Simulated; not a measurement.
# Squeezing and shearing random wurtzite alloy of AlN and GaN (72 atoms), part 2 of 3

How stiff is random wurtzite alloy of AlN and GaN (72 atoms), and how do its levels respond to strain?

Kohn-Sham DFT, PBE, PAW (set soft_1), plane waves.

The cell: 18 Ga, 36 N and 18 Al. Sampling is at Γ alone.

So far. Step 2 (Single point at the start): The r.m.s. force at the start is 0.59 eV/Å. Step 3 (Cell and atoms relaxed): The relaxation converged after 5 steps, with a largest force component of 9.7e-4 eV/Å.

### 4. Single point at the relaxed geometry

One more single point at the end of the walk gives the fuller output and checks the residual forces.

The input, input.yaml:

```yaml
crystal:
  lattice:
    - [9.54272, 5.0e-05, 5.0e-05]
    - [-4.77131, 8.26311, -4.0e-05]
    - [5.0e-05, -2.0e-05, 10.22635]
  atoms:
    - { symbol: Ga, position: [0.00256, 0.00264, 0.00044] }
    - { symbol: "N", position: [0.11469, 0.22911, 0.06086] }
    - { symbol: Al, position: [0.11355, 0.22449, 0.24803] }
    - { symbol: "N", position: [0.0067, 0.00448, 0.30501] }
    - { symbol: Ga, position: [0.00119, 0.00211, 0.49827] }
    - { symbol: "N", position: [0.112, 0.22343, 0.56693] }
    [... 60 atom lines left out ...]
    - { symbol: Ga, position: [0.77738, 0.88698, 0.25058] }
    - { symbol: "N", position: [0.66331, 0.66043, 0.31315] }
    - { symbol: Al, position: [0.66504, 0.66528, 0.50069] }
    - { symbol: "N", position: [0.77568, 0.88412, 0.55545] }
    - { symbol: Ga, position: [0.77795, 0.88801, 0.74798] }
    - { symbol: "N", position: [0.66321, 0.66112, 0.80638] }
kpoints:
  mp_grid: { grid: [1, 1, 1] }
hamiltonian:
  xc: pbe
  pseudopotentials: { kind: paw, paw: { folder: soft_1 } }
scf:
  occupations: { method: fixed }
output:
  forces: true
  stress: true
  populations: true
  dos:
    method: { smearing: { sigma: 0.15 } }
    de: 0.1
    projected: { site_lists: { Al: [Al], Ga: [Ga], "N": ["N"] } }
  eigenvalues: true
  write_density: true
  write_potential: true
  volumetric_format: npy
  elf: true
```

The run is started by

```
dft run input.yaml --threads 4 --pin off --max-ram 8192MiB --backend cpu --events-out ev --progress --plain --runs-dir out
```

Numbers of over 12 decimals in the logs are rounded to 6 here.

Log:

```text
[...]
Crystal: 72 atoms, lattice volume = 806.376 Å³
Basis set: ecut = 420 eV, 15731 PW (Γ), exchange–correlation on 128×128×144 points (8 copies of the dense FFT grid, shifted against one another)
Bands: 306, of which v1, the nominal top of the filled ones, is band 234 counted from 1 (233 counted from 0)
Symmetry: 1 space group operations
[...]
k-points: 1
[...]
SCF iter   1: F=—  HF=-91692.375137 eV  |F-HF|=—  |Δ(HF+E_count)|=         —  Δρ=1.26e-1  dr2=1.28e2  ethr=3.10e-3  ⟨swp⟩=4.0  Hψ=934  notcnv=0  defer=69
[...]
SCF iter  11: F=-91654.550008 eV  HF=-91654.550008 eV  |F-HF|=1.58e-8  |Δ(HF+E_count)|=   2.57e-7  Δρ=3.36e-6  dr2=8.09e-8  ethr=2.14e-11  ⟨swp⟩=19.0  Hψ=2831  notcnv=0
SCF 1 converged in 11 iterations: F = -91654.550008 eV  dr2 = 8.09e-8
[...]
SCF converged after 11 iterations
Free energy (F): -91654.550008 eV
[...]
Internal energy: -91654.550008 eV  (E = F + TS)
E sigma→0 (E₀):  -91654.550008 eV
Fermi energy:    8.228346 eV
[...]
--- Forces (eV/Å), atoms counted from 1 ---
  atom   1  Ga     0.00065683     0.00011901    -0.00007478
  atom   2  N     -0.00012811     0.00014603     0.00048029
  atom   3  Al     0.00012970    -0.00027184    -0.00052943
  atom   4  N     -0.00048624     0.00016369     0.00020853
  atom   5  Ga    -0.00006028    -0.00037260    -0.00059163
  atom   6  N     -0.00069604     0.00073117     0.00085488
  atom   7  Al    -0.00026401    -0.00031321    -0.00116236
  atom   8  N      0.00069044     0.00035325     0.00098892
  atom   9  Al     0.00100560    -0.00023234    -0.00073185
  atom  10  N      0.00031512    -0.00039578     0.00122399
  atom  11  Al     0.00054168    -0.00030877    -0.00101298
  atom  12  N     -0.00038733     0.00020944    -0.00019347
  atom  13  Ga     0.00147177     0.00059297    -0.00028663
  atom  14  N     -0.00017295    -0.00082377     0.00160559
[...]
atom  71  Ga    -0.00109967     0.00034055    -0.00094468
  atom  72  N     -0.00008644    -0.00017162    -0.00015383
  max |Σ_I F_I| component: 2.46e-4 eV/Å
--- Stress (GPa, compression-positive) ---
       -0.002510       0.000222      -0.000297
        0.000223      -0.004588       0.000016
       -0.000297      -0.000004       0.000805
  P = ⅓ Tr σ = -0.0021 GPa (-0.021 kbar)
--- Band table (eV) ---
[...]
--- Löwdin populations: 72 sites ---
  site symbol       q [e]
     0     Ga     12.2029
     1      N      5.9636
     2     Al      1.9046
[...]
71      N      5.9022
  spilling = 0.003436 (of n_electrons = 468.000000)
```

Run time: 14 s. Hardware: 4 threads of Arm Neoverse V1, shared host; peak memory 1 GiB.

Read from the output:

```
free energy                                      : -91654.5500 eV
free energy per atom                             : -1272.9799 eV/atom
SCF cycles                                       : 11
pressure                                         : -0.002098 GPa
r.m.s. force component                           : 0.00074 eV/Å
longest force                                    : 0.00265 eV/Å
Fermi energy                                     : 8.228 eV
gap (highest filled to lowest empty level) : 2.729 eV
spilling of the projection                       : 0.003436
```

### 5. Volume -3 %

The relaxed cell is scaled evenly and the atoms are relaxed again; the stress at the end gives one point of P(V).

input.yaml, the sections that differ from step 4:

```yaml
crystal:
  lattice:
    - [9.44632, 5.0e-05, 5.0e-05]
    - [-4.72311, 8.17964, -4.0e-05]
    - [5.0e-05, -2.0e-05, 10.12305]
  atoms:
    [... the 72 atom lines of step 4 ...]
output:
  forces: true
  eigenvalues: true
  stress: true
relax:
  f_tol: 0.05
  max_steps: 70
# kpoints, hamiltonian, scf: as in step 4
```

Log:

```text
Warning: output.stress: scf.convergence.dr2_threshold = 1e-7 eV (the SCF's general default) is looser than the 7.2e-9 eV advised for a printed stress (1e-10 eV for each atom of the cell: 72). What an SCF threshold leaves in a stress goes as its square root, and in the free energy as the threshold itself, and one threshold admits the most on a small cell: [...]
[...]
Crystal: 72 atoms, lattice volume = 782.185 Å³
Basis set: ecut = 420 eV, 15273 PW (Γ), exchange–correlation on 128×128×144 points (8 copies of the dense FFT grid, shifted against one another)
Bands: 306, of which v1, the nominal top of the filled ones, is band 234 counted from 1 (233 counted from 0)
Symmetry: 1 space group operations
[...]
k-points: 1
[...]
SCF iter   1: F=—  HF=-91693.847478 eV  |F-HF|=—  |Δ(HF+E_count)|=         —  Δρ=1.31e-1  dr2=1.33e2  ethr=3.10e-3  ⟨swp⟩=4.0  Hψ=936  notcnv=0  defer=69
[...]
SCF iter   9: F=-91654.111493 eV  HF=-91654.111492 eV  |F-HF|=1.26e-6  |Δ(HF+E_count)|=   1.48e-5  Δρ=2.20e-5  dr2=3.67e-6  ethr=1.34e-8  ⟨swp⟩=14.0  Hψ=1974  notcnv=0
SCF 1 converged in 9 iterations: F = -91654.111493 eV  dr2 = 3.67e-6
[...]
relax step   1: F+E_penalty+E_count = -91654.11149301 eV  Δ(F+E_penalty+E_count) = +0.000e0 eV  max|allowed force component| = 3.705e-2 eV/Å  Δτ_max = 0.0000 Å  (9 SCF iters, dr2 threshold 6.25e-5 eV, accepted)
[...]
SCF iter   4: F=-91654.111494 eV  HF=-91654.111494 eV  |F-HF|=1.64e-8  |Δ(HF+E_count)|=   4.39e-7  Δρ=1.93e-6  dr2=2.72e-8  ethr=2.14e-11  ⟨swp⟩=3.0  Hψ=1137  notcnv=0
SCF 2 converged in 4 iterations: F = -91654.111494 eV  dr2 = 2.72e-8
relax step   2: F+E_penalty+E_count = -91654.11149444 eV  Δ(F+E_penalty+E_count) = -1.429e-6 eV  max|allowed force component| = 3.709e-2 eV/Å  Δτ_max = 0.0000 Å  (4 SCF iters, accepted)
SCF converged after 4 iterations
Free energy (F): -91654.111494 eV
[...]
Internal energy: -91654.111494 eV  (E = F + TS)
E sigma→0 (E₀):  -91654.111494 eV
Fermi energy:    8.618855 eV
[...]
--- Forces (eV/Å), atoms counted from 1 ---
  atom   1  Ga     0.01001794     0.01289659     0.01743692
  atom   2  N     -0.00568274    -0.00360543    -0.01658280
  atom   3  Al    -0.00025761     0.00078269     0.01130468
  atom   4  N     -0.00814405     0.00197654    -0.01635805
  atom   5  Ga    -0.00872150     0.01237991    -0.00744047
  atom   6  N      0.00062153    -0.00890626     0.00215956
  atom   7  Al     0.00468278     0.01289795     0.02689027
  atom   8  N     -0.00692991    -0.00588390    -0.01876445
  atom   9  Al     0.00651679    -0.01026937     0.01027750
  atom  10  N     -0.00313140     0.00608359    -0.00845449
  atom  11  Al     0.00317269     0.01447159     0.03025683
  atom  12  N     -0.00933797    -0.01292021    -0.00534234
  atom  13  Ga     0.00456504     0.00658425    -0.00753370
  atom  14  N     -0.00948981     0.00700486    -0.00322786
[...]
atom  71  Ga     0.00914365    -0.01153863     0.00511461
  atom  72  N     -0.00570423     0.01262975    -0.00739254
  max |Σ_I F_I| component: 1.82e-4 eV/Å
--- Stress (GPa, compression-positive) ---
        6.027266      -0.000283      -0.000453
       -0.000283       6.015042      -0.001466
       -0.000454      -0.001485       5.881503
  P = ⅓ Tr σ = 5.9746 GPa (59.746 kbar)
--- Band table (eV) ---
[...]
--- Relaxed structure (2 steps of the walk, 2 accepted, 0 SCFs on fresh bases) ---
  F+E_penalty+E_count = -91654.11149444 eV   max|allowed force component| = 3.709e-2 eV/Å
  atoms:
    - { symbol: Ga, position: [0.00256, 0.00264, 0.00044] }
    - { symbol: N, position: [0.114690, 0.229110, 0.060860] }
    - { symbol: Al, position: [0.11355, 0.224490, 0.24803] }
    - { symbol: N, position: [0.0067, 0.00448, 0.30501] }
[...]
- { symbol: N, position: [0.66321, 0.66112, 0.806380] }
```

It took 17 s on 4 threads; peak memory 1 GiB; 64 s of CPU time.

The program notes that the SCF threshold is loose for the stress.

The relaxation converged after 2 steps, 1.0e-6 eV below its start, with a largest force component of 0.037 eV/Å.

Volume -3 %: the energy stands 0.439 eV above that of the reference, at a pressure of 5.97 GPa.

### 6. Volume +3 %

The relaxed cell is scaled to another volume.

Input and log are left out; they have the form of those shown for this kind of step.

Elapsed: 18 s, on 4 threads of Arm Neoverse V1, shared host; peak memory 1.1 GiB; 68 s of CPU time.

The relaxation converged after 2 steps, 2.0e-6 eV below its start, with a largest force component of 0.034 eV/Å.

Volume +3 %: the energy stands 0.399 eV above that of the reference, at a pressure of -5.13 GPa.

### 7. Volume -6 %

The relaxed cell is scaled to another volume.

Input and log are left out; they have the form of those shown for this kind of step.

Elapsed: 18 s, on 4 threads of Arm Neoverse V1, shared host; peak memory 1 GiB.

The relaxation converged after 2 steps, 0.00217 eV below its start, with a largest force component of 0.042 eV/Å.

Volume -6 %: the energy stands 1.85 eV above that of the reference, at a pressure of 12.9 GPa.

### 8. Volume +6 %

The relaxed cell is scaled to another volume.

input.yaml, the sections that differ from step 5:

```yaml
crystal:
  lattice:
    - [9.72988, 5.0e-05, 5.0e-05]
    - [-4.86489, 8.42517, -4.0e-05]
    - [5.0e-05, -2.0e-05, 10.42692]
  atoms:
    [... the 72 atom lines of step 4 ...]
# kpoints, hamiltonian, scf, output, relax: as in step 5
```

Log:

```text
[...]
Crystal: 72 atoms, lattice volume = 854.759 Å³
Basis set: ecut = 420 eV, 16655 PW (Γ), exchange–correlation on 144×144×144 points (8 copies of the dense FFT grid, shifted against one another)
Bands: 306, of which v1, the nominal top of the filled ones, is band 234 counted from 1 (233 counted from 0)
Symmetry: 1 space group operations
[...]
k-points: 1
[...]
SCF iter   1: F=—  HF=-91687.507848 eV  |F-HF|=—  |Δ(HF+E_count)|=         —  Δρ=1.17e-1  dr2=1.19e2  ethr=3.10e-3  ⟨swp⟩=4.0  Hψ=929  notcnv=0  defer=68
[...]
SCF iter   7: F=—  HF=-91653.036488 eV  |F-HF|=—  |Δ(HF+E_count)|=   1.08e-3  Δρ=2.27e-4  dr2=4.81e-4  ethr=3.21e-7  ⟨swp⟩=2.0  Hψ=473  notcnv=0  defer=70
SCF iter   8: F=-91653.036545 eV  HF=-91653.036540 eV  |F-HF|=4.82e-6  |Δ(HF+E_count)|=   5.21e-5  Δρ=8.03e-5  dr2=6.00e-5  ethr=1.34e-8  ⟨swp⟩=14.0  Hψ=2259  notcnv=0
SCF 1 converged in 8 iterations: F = -91653.036545 eV  dr2 = 6.00e-5
[...]
relax step   1: F+E_penalty+E_count = -91653.03654504 eV  Δ(F+E_penalty+E_count) = +0.000e0 eV  max|allowed force component| = 6.425e-2 eV/Å  Δτ_max = 0.0000 Å  (8 SCF iters, dr2 threshold 6.25e-5 eV, accepted)
[...]
SCF iter   1: F=—  HF=-91653.039443 eV  |F-HF|=—  |Δ(HF+E_count)|=         —  Δρ=4.22e-4  dr2=7.38e-4  ethr=1.57e-7  ⟨swp⟩=1.0  Hψ=712  notcnv=0  defer=68
[...]
SCF iter   5: F=—  HF=-91653.038231 eV  |F-HF|=—  |Δ(HF+E_count)|=   7.47e-7  Δρ=8.02e-6  dr2=5.47e-7  ethr=7.51e-10  ⟨swp⟩=2.0  Hψ=472  notcnv=0  defer=68
SCF iter   6: F=-91653.038231 eV  HF=-91653.038231 eV  |F-HF|=1.16e-8  |Δ(HF+E_count)|=   1.17e-8  Δρ=2.44e-6  dr2=5.78e-8  ethr=2.14e-11  ⟨swp⟩=10.0  Hψ=1399  notcnv=0
SCF 2 converged in 6 iterations: F = -91653.038231 eV  dr2 = 5.78e-8
relax step   2: F+E_penalty+E_count = -91653.03823128 eV  Δ(F+E_penalty+E_count) = -1.686e-3 eV  max|allowed force component| = 3.491e-2 eV/Å  Δτ_max = 0.0039 Å  (6 SCF iters, accepted)
SCF converged after 6 iterations
Free energy (F): -91653.038231 eV
[...]
Internal energy: -91653.038231 eV  (E = F + TS)
E sigma→0 (E₀):  -91653.038231 eV
Fermi energy:    7.508989 eV
[...]
Σ components = -91653.038231   (vs F -91653.038231, Δ=0.00e0)
--- Forces (eV/Å), atoms counted from 1 ---
  atom   1  Ga    -0.00281281     0.00046129    -0.02254753
  atom   2  N      0.00162307     0.00121207     0.02103856
  atom   3  Al     0.00738401     0.01026274    -0.01336406
  atom   4  N      0.00463934    -0.00207243     0.01053765
[...]
atom  72  N      0.00527859    -0.00546292     0.00793818
  max |Σ_I F_I| component: 7.94e-4 eV/Å
--- Stress (GPa, compression-positive) ---
       -9.608662       0.001122       0.000154
        0.001122      -9.593400       0.001092
        0.000153       0.001072      -9.297871
  P = ⅓ Tr σ = -9.5000 GPa (-95.000 kbar)
--- Band table (eV) ---
[...]
--- Relaxed structure (2 steps of the walk, 2 accepted, 0 SCFs on fresh bases) ---
  F+E_penalty+E_count = -91653.03823128 eV   max|allowed force component| = 3.491e-2 eV/Å
  atoms:
    - { symbol: Ga, position: [0.00252401, 0.00261937, 0.000482967] }
    - { symbol: N, position: [0.114732, 0.229169, 0.060913] }
    - { symbol: Al, position: [0.113531, 0.224444, 0.248013] }
    - { symbol: N, position: [0.00675748, 0.00448299, 0.305214] }
[...]
- { symbol: N, position: [0.663183, 0.660998, 0.806482] }
```

Wall time 20 s (4 threads); peak memory 1.1 GiB; 74 s of CPU time.

The relaxation converged after 2 steps, 0.00169 eV below its start, with a largest force component of 0.035 eV/Å.

Volume +6 %: the energy stands 1.51 eV above that of the reference, at a pressure of -9.50 GPa.

### 9. Volume -10 %

The relaxed cell is scaled to another volume.

input.yaml, the sections that differ from step 8:

```yaml
crystal:
  lattice:
    - [9.21339, 5.0e-05, 5.0e-05]
    - [-4.60665, 7.97794, -4.0e-05]
    - [5.0e-05, -2.0e-05, 9.87343]
  atoms:
    [... the 72 atom lines of step 4 ...]
# kpoints, hamiltonian, scf, output, relax: as in step 8
```

Log:

```text
[...]
Crystal: 72 atoms, lattice volume = 725.738 Å³
Basis set: ecut = 420 eV, 14241 PW (Γ), exchange–correlation on 128×128×144 points (8 copies of the dense FFT grid, shifted against one another)
Bands: 306, of which v1, the nominal top of the filled ones, is band 234 counted from 1 (233 counted from 0)
Symmetry: 1 space group operations
[...]
k-points: 1
[...]
SCF iter   1: F=—  HF=-91693.946654 eV  |F-HF|=—  |Δ(HF+E_count)|=         —  Δρ=1.43e-1  dr2=1.45e2  ethr=3.10e-3  ⟨swp⟩=5.0  Hψ=943  notcnv=0  defer=70
[...]
SCF iter   8: F=—  HF=-91649.012168 eV  |F-HF|=—  |Δ(HF+E_count)|=   1.01e-4  Δρ=8.18e-5  dr2=4.82e-5  ethr=3.90e-8  ⟨swp⟩=2.0  Hψ=474  notcnv=0  defer=70
SCF iter   9: F=-91649.012184 eV  HF=-91649.012184 eV  |F-HF|=1.09e-7  |Δ(HF+E_count)|=   1.55e-5  Δρ=1.81e-5  dr2=2.12e-6  ethr=1.03e-8  ⟨swp⟩=15.0  Hψ=1871  notcnv=0
SCF 1 converged in 9 iterations: F = -91649.012184 eV  dr2 = 2.12e-6
[...]
relax step   1: F+E_penalty+E_count = -91649.01218384 eV  Δ(F+E_penalty+E_count) = +0.000e0 eV  max|allowed force component| = 1.417e-1 eV/Å  Δτ_max = 0.0000 Å  (9 SCF iters, dr2 threshold 6.25e-5 eV, accepted)
[...]
relax step   2: F+E_penalty+E_count = -91649.01906494 eV  Δ(F+E_penalty+E_count) = -6.881e-3 eV  max|allowed force component| = 7.570e-2 eV/Å  Δτ_max = 0.0063 Å  (6 SCF iters, accepted)
[...]
relax step   3: F+E_penalty+E_count = -91649.02141090 eV  Δ(F+E_penalty+E_count) = -2.346e-3 eV  max|allowed force component| = 1.425e-2 eV/Å  Δτ_max = 0.0051 Å  (6 SCF iters, accepted)
SCF converged after 6 iterations
Free energy (F): -91649.021411 eV
[...]
Internal energy: -91649.021411 eV  (E = F + TS)
E sigma→0 (E₀):  -91649.021411 eV
Fermi energy:    9.639379 eV
[...]
Σ components = -91649.021411   (vs F -91649.021411, Δ=0.00e0)
--- Forces (eV/Å), atoms counted from 1 ---
  atom   1  Ga    -0.00071279    -0.00310695     0.00953065
  atom   2  N      0.00188986     0.00150818    -0.00661854
  atom   3  Al    -0.00065475    -0.00071020     0.00430370
  atom   4  N      0.00310875     0.00087653    -0.00893298
[...]
atom  72  N      0.00062366    -0.00139224    -0.00421346
  max |Σ_I F_I| component: 1.42e-4 eV/Å
--- Stress (GPa, compression-positive) ---
       24.427302      -0.001299      -0.001718
       -0.001298      24.383233       0.003319
       -0.001718       0.003302      23.376557
  P = ⅓ Tr σ = 24.0624 GPa (240.624 kbar)
--- Band table (eV) ---
[...]
--- Relaxed structure (3 steps of the walk, 3 accepted, 0 SCFs on fresh bases) ---
  F+E_penalty+E_count = -91649.02141090 eV   max|allowed force component| = 1.425e-2 eV/Å
  atoms:
    - { symbol: Ga, position: [0.00269953, 0.0026814, 0.000485145] }
    - { symbol: N, position: [0.114677, 0.229114, 0.060623] }
    - { symbol: Al, position: [0.113583, 0.224564, 0.247969] }
    - { symbol: N, position: [0.00670308, 0.00457702, 0.304395] }
[...]
- { symbol: N, position: [0.663120, 0.661221, 0.805857] }
```

Wall time 25 s (4 threads); peak memory 1 GiB; 96 s of CPU time.

The relaxation converged after 3 steps, 0.00923 eV below its start, with a largest force component of 0.014 eV/Å.

Volume -10 %: the energy stands 5.53 eV above that of the reference, at a pressure of 24.1 GPa.

### 10. Stretched by 1 % along x

The relaxed cell is strained along x alone, which gives the stiffness along x and its coupling to y and z.

input.yaml, the sections that differ from step 9:

```yaml
crystal:
  lattice:
    - [9.63815, 5.0e-05, 5.0e-05]
    - [-4.81902, 8.26311, -4.0e-05]
    - [5.0e-05, -2.0e-05, 10.22635]
  atoms:
    [... the 72 atom lines of step 4 ...]
# kpoints, hamiltonian, scf, output, relax: as in step 9
```

Log:

```text
[...]
Crystal: 72 atoms, lattice volume = 814.440 Å³
Basis set: ecut = 420 eV, 15909 PW (Γ), exchange–correlation on 144×128×144 points (8 copies of the dense FFT grid, shifted against one another)
Bands: 306, of which v1, the nominal top of the filled ones, is band 234 counted from 1 (233 counted from 0)
Symmetry: 1 space group operations
[...]
k-points: 1
[...]
SCF iter   1: F=—  HF=-91691.688739 eV  |F-HF|=—  |Δ(HF+E_count)|=         —  Δρ=1.24e-1  dr2=1.26e2  ethr=3.10e-3  ⟨swp⟩=4.0  Hψ=929  notcnv=0  defer=69
[...]
SCF iter   8: F=—  HF=-91654.452536 eV  |F-HF|=—  |Δ(HF+E_count)|=   9.50e-5  Δρ=9.11e-5  dr2=7.35e-5  ethr=7.28e-8  ⟨swp⟩=2.0  Hψ=472  notcnv=0  defer=70
SCF iter   9: F=-91654.452553 eV  HF=-91654.452552 eV  |F-HF|=8.93e-7  |Δ(HF+E_count)|=   1.58e-5  Δρ=2.29e-5  dr2=4.19e-6  ethr=1.34e-8  ⟨swp⟩=15.0  Hψ=1981  notcnv=0
SCF 1 converged in 9 iterations: F = -91654.452553 eV  dr2 = 4.19e-6
[...]
relax step   1: F+E_penalty+E_count = -91654.45255279 eV  Δ(F+E_penalty+E_count) = +0.000e0 eV  max|allowed force component| = 8.911e-2 eV/Å  Δτ_max = 0.0000 Å  (9 SCF iters, dr2 threshold 6.25e-5 eV, accepted)
[...]
relax step   2: F+E_penalty+E_count = -91654.45885656 eV  Δ(F+E_penalty+E_count) = -6.304e-3 eV  max|allowed force component| = 5.765e-2 eV/Å  Δτ_max = 0.0032 Å  (6 SCF iters, accepted)
[...]
relax step   3: F+E_penalty+E_count = -91654.46431629 eV  Δ(F+E_penalty+E_count) = -5.460e-3 eV  max|allowed force component| = 1.579e-2 eV/Å  Δτ_max = 0.0038 Å  (6 SCF iters, accepted)
SCF converged after 6 iterations
Free energy (F): -91654.464316 eV
[...]
Internal energy: -91654.464316 eV  (E = F + TS)
E sigma→0 (E₀):  -91654.464316 eV
Fermi energy:    8.123972 eV
[...]
Σ components = -91654.464316   (vs F -91654.464316, Δ=0.00e0)
--- Forces (eV/Å), atoms counted from 1 ---
  atom   1  Ga    -0.00168478    -0.00482208    -0.00275196
  atom   2  N     -0.00040505    -0.00198814    -0.00301409
  atom   3  Al    -0.00350620    -0.00287806     0.00151151
  atom   4  N      0.00231494     0.00217966     0.00022643
[...]
atom  72  N     -0.00096276    -0.00308821    -0.00754470
  max |Σ_I F_I| component: 2.11e-4 eV/Å
--- Stress (GPa, compression-positive) ---
       -3.443178      -0.000424      -0.000271
       -0.000424      -1.170827      -0.007020
       -0.000271      -0.007041      -0.868594
  P = ⅓ Tr σ = -1.8275 GPa (-18.275 kbar)
--- Band table (eV) ---
[...]
--- Relaxed structure (3 steps of the walk, 3 accepted, 0 SCFs on fresh bases) ---
  F+E_penalty+E_count = -91654.46431629 eV   max|allowed force component| = 1.579e-2 eV/Å
  atoms:
    - { symbol: Ga, position: [0.00250239, 0.00242095, 0.000670266] }
    - { symbol: N, position: [0.115043, 0.229692, 0.060681] }
    - { symbol: Al, position: [0.113676, 0.224554, 0.248172] }
    - { symbol: N, position: [0.00644748, 0.00380513, 0.304807] }
[...]
- { symbol: N, position: [0.662897, 0.660529, 0.806214] }
```

It took 26 s on 4 threads; peak memory 1.1 GiB.

The relaxation converged after 3 steps, 0.0118 eV below its start, with a largest force component of 0.016 eV/Å.

Stretched by 1 % along x: the energy stands 0.0857 eV above that of the reference, at a pressure of -1.83 GPa.

[end of part 2 of 3]

[Logs are printed without paths, hosts, clocks, repeated set-up lines and the standing remarks that a program may print on its own settings, such as how far it seeks lower states.]

[Hosts, paths, dates, database ids (printed as entryN), source tags and the programs' standing remarks are cut or masked in the printed files.]
